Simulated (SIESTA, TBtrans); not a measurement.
# Green-function transport: 5 atomic layers of GaSb(001), Sb-terminated, between Mo(100) leads (relaxed at zero bias, lead layers held), part 2 of 2

Which level of theory is enough for the transmission of 5 atomic layers of GaSb(001), Sb-terminated, between Mo(100) leads (relaxed at zero bias, lead layers held)? The current runs along the third cell vector; the first and last atoms are layers of the leads.

SIESTA 5.4.2 and TBtrans 5.4.2; PBE, numerical atomic orbitals (DZP), PseudoDojo norm-conserving files converted to PSML; other levels are named step by step (the session's first sound run).

So far, conductance (G₀): step 5 (T(E) at 0 V, case PBE, DZP, periodic) 0.305. Also open channels of the lead: step 5 3.32.

## (6) The junction at zero bias, case basis SZP

This step: PBE, numerical atomic orbitals (SZP), PseudoDojo norm-conserving files converted to PSML; periodic run of the junction (SIESTA 5.4.2).

Changed here: basis SZP. A smaller basis is cheaper as a rule and a larger one more complete; the conductance shows what that is worth. The electrode was run again at this level first.

DEV.fdf reads:

```
SystemLabel DEV
NumberOfAtoms 31
NumberOfSpecies 3
%block ChemicalSpeciesLabel
  1 42 Mo
  2 51 Sb
  3 31 Ga
%endblock ChemicalSpeciesLabel
LatticeConstant 1.0 Ang
%block LatticeVectors
  4.468915 0.000000 0.000000
  0.000000 4.468915 0.000000
  0.000000 0.000000 29.123510
%endblock LatticeVectors
AtomicCoordinatesFormat Ang
%block AtomicCoordinatesAndAtomicSpecies
  0.000000 0.000000 0.790000 1
  2.234457 2.234457 0.790000 1
  2.234457 0.000000 2.370000 1
  0.000000 2.234457 2.370000 1
  0.000000 0.000000 3.950000 1
  2.234457 2.234457 3.950000 1
  2.234457 0.000000 5.530000 1
  0.000000 2.234457 5.530000 1
  -0.000001 -0.000000 7.106063 1
  2.234457 2.234457 7.141802 1
  2.234457 -0.000000 8.607911 1
  -0.000000 2.234457 8.583626 1
  -0.000000 -0.000000 10.346633 2
  2.234457 -0.000000 12.188111 3
  2.234457 2.234457 13.771415 2
  -0.000000 2.234457 15.355155 3
  0.000000 -0.000000 17.203650 2
  2.234458 0.000000 18.969016 1
  0.000000 2.234458 18.948838 1
  -0.000000 -0.000000 20.446484 1
  2.234457 2.234458 20.409256 1
  2.234457 -0.000000 22.047052 1
  -0.000000 2.234457 22.054763 1
  0.000000 0.000000 23.593510 1
  2.234457 2.234457 23.593510 1
  2.234457 0.000000 25.173510 1
  0.000000 2.234457 25.173510 1
  0.000000 0.000000 26.753510 1
  2.234457 2.234457 26.753510 1
  2.234457 0.000000 28.333510 1
  0.000000 2.234457 28.333510 1
%endblock AtomicCoordinatesAndAtomicSpecies
XC.Functional GGA
XC.Authors PBE
PAO.BasisSize SZP
PAO.EnergyShift 0.01 Ry
PAO.SplitNorm 0.15
Mesh.Cutoff 300 Ry
ElectronicTemperature 300 K
Spin non-polarized
MaxSCFIterations 200
SCF.MustConverge true
SCF.DM.Tolerance 0.0001
SCF.H.Tolerance 0.001 eV
SCF.Mixer.Method Pulay
SCF.Mixer.Weight 0.05
SCF.Mixer.History 10
WriteMullikenPop 1
%block kgrid.MonkhorstPack
  6 0 0 0.0
  0 6 0 0.0
  0 0 2 0.0
%endblock kgrid.MonkhorstPack
%block TS.Elecs
  Left
  Right
%endblock TS.Elecs
%block TS.Elec.Left
  HS ELEC.TSHS
  DM-init bulk
  chemical-potential Left
  semi-inf-direction -A3
  electrode-position 1
  bulk true
  Eta 0.0001 eV
  Out-of-core true
  tbt.Out-of-core false
%endblock TS.Elec.Left
%block TS.Elec.Right
  HS ELEC.TSHS
  DM-init bulk
  chemical-potential Right
  semi-inf-direction +A3
  electrode-position end -1
  bulk true
  Eta 0.0001 eV
  Out-of-core true
  tbt.Out-of-core false
%endblock TS.Elec.Right
%block TS.ChemPots
  Left
  Right
%endblock TS.ChemPots
%block TS.ChemPot.Left
  mu V/2
  contour.eq
    begin
      C-Left
      T-Left
    end
%endblock TS.ChemPot.Left
%block TS.Contour.C-Left
  part circle
  from -80.0 eV + V/2 to -10 kT + V/2
  points 40
  method g-legendre
%endblock TS.Contour.C-Left
%block TS.Contour.T-Left
  part tail
  from prev to inf
  points 10
  method g-fermi
%endblock TS.Contour.T-Left
%block TS.ChemPot.Right
  mu -V/2
  contour.eq
    begin
      C-Right
      T-Right
    end
%endblock TS.ChemPot.Right
%block TS.Contour.C-Right
  part circle
  from -80.0 eV - V/2 to -10 kT - V/2
  points 40
  method g-legendre
%endblock TS.Contour.C-Right
%block TS.Contour.T-Right
  part tail
  from prev to inf
  points 10
  method g-fermi
%endblock TS.Contour.T-Right
TS.Elecs.Neglect.Principal true
TS.Contours.Eq.Pole 2.5 eV
%block TS.Contours.nEq
  neq
%endblock TS.Contours.nEq
%block TS.Contour.nEq.neq
  part line
  from -|V|/2 - 5 kT to |V|/2 + 5 kT
  delta 0.02 eV
  method mid-rule
%endblock TS.Contour.nEq.neq
Diag.ParallelOverK true
SaveElectrostaticPotential true
DM.UseSaveDM true
SolutionMethod diagon
TS.HS.Save true
```

Command:

```sh
$ OMP_NUM_THREADS=1 mpirun -n 4 siesta DEV.fdf > szp.scf0.out
```

Wall time 2.4 min (4 MPI ranks of Arm Neoverse V1, shared host); peak memory 1.3 GiB.

Numbers from this step:

```
free energy  : -61273.5333 eV
Fermi energy : -3.559 eV
orbitals     : 408
lead step    : 0.05357 eV
```

Counted from each run's Fermi level, the end layer's on-site energies lie 0.054 eV from those of the bulk electrode, a step that scatters a little. The largest force on an atom between the electrode layers is 0.48 eV/Å.

## (7) Transmission at zero bias, case basis SZP

This step: PBE, numerical atomic orbitals (SZP), PseudoDojo norm-conserving files converted to PSML; Hamiltonian of the periodic cell between leads' self-energies (TBtrans 5.4.2).

TBT.fdf reads:

```
TS.Voltage 0 eV
TBT.HS DEV.TSHS
%block TBT.k
  12 0 0 0.0
  0 12 0 0.0
  0 0 1 0.0
%endblock TBT.k
%block TBT.Contour.line
  from -1.02 eV to 1.02 eV
  delta 0.04 eV
  method mid-rule
%endblock TBT.Contour.line
TBT.T.Bulk true
TBT.DOS.Gf true
TBT.T.Eig 0
TBT.Elecs.Eta 0.0001 eV
%include DEV.fdf
```

Command:

```sh
$ OMP_NUM_THREADS=1 mpirun -n 4 tbtrans TBT.fdf > szp.tbt0.out
```

The job ended after 2.1 min (4 MPI ranks; peak memory 0.22 GiB).

This step gave:

| Item | Value |
| --- | --- |
| transmission at the Fermi level | 0.3383 |
| conductance | 0.3173 G₀ |
| conductance per area | 1.23e14 S/m² |

One spin. The transmission by energy, zero at the Fermi level:

| energy (eV) | transmission |
| --- | --- |
| -1.000 | 0.130 |
| -0.960 | 0.131 |
| -0.880 | 0.144 |
| -0.840 | 0.163 |
| -0.800 | 0.225 |
| -0.720 | 0.199 |
| -0.680 | 0.275 |
| -0.640 | 0.239 |
| -0.560 | 0.278 |
| -0.520 | 0.243 |
| -0.440 | 0.304 |
| -0.400 | 0.244 |
| -0.360 | 0.276 |
| -0.280 | 0.244 |
| -0.240 | 0.234 |
| -0.200 | 0.238 |
| -0.120 | 0.293 |
| -0.080 | 0.310 |
| -0.040 | 0.335 |
| 0.000 | 0.338 |
| 0.040 | 0.285 |
| 0.080 | 0.290 |
| 0.120 | 0.285 |
| 0.200 | 0.324 |
| 0.240 | 0.291 |
| 0.280 | 0.286 |
| 0.360 | 0.352 |
| 0.400 | 0.398 |
| 0.440 | 0.439 |
| 0.520 | 0.491 |
| 0.560 | 0.489 |
| 0.640 | 0.437 |
| 0.680 | 0.410 |
| 0.720 | 0.401 |
| 0.800 | 0.419 |
| 0.840 | 0.442 |
| 0.880 | 0.471 |
| 0.920 | 0.479 |
| 0.960 | 0.466 |
| 1.000 | 0.469 |

The conductance is 0.317 G0, 4.1 % over that of the case PBE, DZP, periodic. Per area that is a resistance of 0.00812 Ω µm², or 7.35 fΩ m² once the contact resistance of the lead's 3.314 channels (thermal mean) is taken off.

## (8) The ladder of levels

This step: transmission of one junction over levels of basis, functional and code, with cost (SIESTA post-processed).

The levels are set side by side. They share one geometry, unless a row names other leads, so they differ by the settings that each row names.

Times from shared hosts. Ladder, by row:

| level | program | T at E_F, sum over listed spins | conductance (G0) | r.m.s. of T(E) from the first row | core-minutes, all zero-bias steps |
| --- | --- | --- | --- | --- | --- |
| PBE, DZP, periodic | TBtrans | 0.3249 | 0.3048 | 0 | 49.96 |
| basis SZP | TBtrans | 0.3383 | 0.3173 | 0.01798 | 19.39 |

1e-10 stands for smaller values and for energies where a level's lead has no channel. Transmission against energy, zero at the Fermi level:

| energy (eV) | PBE, DZP, periodic | basis SZP |
| --- | --- | --- |
| -1.000 | 0.131 | 0.130 |
| -0.920 | 0.133 | 0.142 |
| -0.880 | 0.146 | 0.144 |
| -0.800 | 0.228 | 0.225 |
| -0.720 | 0.203 | 0.199 |
| -0.640 | 0.228 | 0.239 |
| -0.600 | 0.222 | 0.269 |
| -0.520 | 0.268 | 0.243 |
| -0.440 | 0.292 | 0.304 |
| -0.360 | 0.283 | 0.276 |
| -0.320 | 0.260 | 0.247 |
| -0.240 | 0.222 | 0.234 |
| -0.160 | 0.263 | 0.274 |
| -0.120 | 0.299 | 0.293 |
| -0.040 | 0.321 | 0.335 |
| 0.000 | 0.325 | 0.338 |
| 0.040 | 0.277 | 0.285 |
| 0.120 | 0.287 | 0.285 |
| 0.160 | 0.349 | 0.317 |
| 0.240 | 0.276 | 0.291 |
| 0.320 | 0.360 | 0.310 |
| 0.360 | 0.383 | 0.352 |
| 0.440 | 0.425 | 0.439 |
| 0.520 | 0.481 | 0.491 |
| 0.600 | 0.444 | 0.447 |
| 0.640 | 0.444 | 0.437 |
| 0.720 | 0.420 | 0.401 |
| 0.800 | 0.436 | 0.419 |
| 0.880 | 0.468 | 0.471 |
| 0.920 | 0.489 | 0.479 |
| 1.000 | 0.485 | 0.469 |

## (9) Results

```json
{
 "conductance, PBE, DZP, periodic": "0.305 G₀",
 "conductance, basis SZP": "0.317 G₀",
 "largest force component left on a free atom in the relaxation shown, at its settings": "0.0690 eV/Å"
}
```

The conductance is 0.305 G0 by PBE, DZP, periodic and spans 0.305 (PBE, DZP, periodic) to 0.317 G0 (basis SZP) over the 2 levels of the ladder counted here; side tests aren't counted. So the choice hardly matters here. In the case PBE, DZP, periodic the junction passes 9.2 % of what the lead's channels allow. Among rungs that give a conductance the cost spans 19 to 50 core-minutes on shared hosts, where costs within about 30 % count as alike and the number of cycles enters too; among the ladder's rungs the cheapest within 10 % of the conductance by PBE, DZP, periodic is basis SZP, a match at the Fermi level that need not hold over the whole curve. In the case PBE, DZP, periodic T(E) doesn't run one way near the Fermi level; it lies from 0.26 to 0.32 within 0.08 eV. The transverse mesh and the energy step were not refined, so the conductance is not shown to be converged. The barrier is strained to the lead's lattice, with one termination and registry; semilocal functionals give it too small a gap. Of the session's 8 records, 1 is not shown: repeated electrode runs and relaxations, cycles of the same form as earlier ones, some side tests of settings, or summaries that rest on unsound runs.

[Logs are printed without paths, hosts, clocks, repeated set-up lines and the standing remarks that a program may print on its own settings, such as how far it seeks lower states.]

[Hosts, paths, dates, database ids (printed as entryN), source tags and the programs' standing remarks are cut or masked in the printed files.]
